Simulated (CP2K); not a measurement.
Two runs for the C K edge of oxamide. Run A: CP2K XAS_TDP, all-electron GAPW, PBEh(45%), aug-cc-pVDZ, TDA, no relativity. Run B differs in one setting.

First lines with a strength over 0.0015. A:

| atom | energy (eV) | states | strength, one atom |
| --- | --- | --- | --- |
| C2 (bonded to C, N and O), 2 alike | 282.88 | 1 | 0.0619 |
|  | 287.69 | 1 | 0.0018 |
|  | 287.97 | 1 | 0.0210 |
|  | 288.19 | 1 | 0.0037 |
|  | 288.93 | 1 | 0.0030 |

B:

```
                              atom  energy (eV)  states  strength, one atom
C2 (bonded to C, N and O), 2 alike       289.38       1              0.0605
                                         294.18       1              0.0018
                                         294.46       1              0.0205
                                         294.69       1              0.0037
                                         295.42       1              0.0029
```

Q: Which was it: GW2X switched on, scalar relativity switched on, the functional, the basis?

GW2X switched on. GW2X shifts an atom's lines together and keeps their spacings. Against PBEh(45%) in aug-cc-pVDZ, the leading line moves by +6.50 eV, to 289.38 eV.

Run times and hardware (CP2K, core-level spectrum, PBEh(45%), all-electron, C2H4N2O2, 10 atoms, basis aug-cc-pVDZ): 2 runs, 21 to 73 s each, on 2 threads of Arm Neoverse V2, shared host.

[Banner, clock and machine lines of the logs are left out without a mark of their own.]

[Logs are printed without paths, hosts, clocks, repeated set-up lines and the standing remarks that a program may print on its own settings, such as how far it seeks lower states.]

[Hosts, paths, dates, database ids (printed as entryN), source tags and the programs' standing remarks are cut or masked in the printed files.]
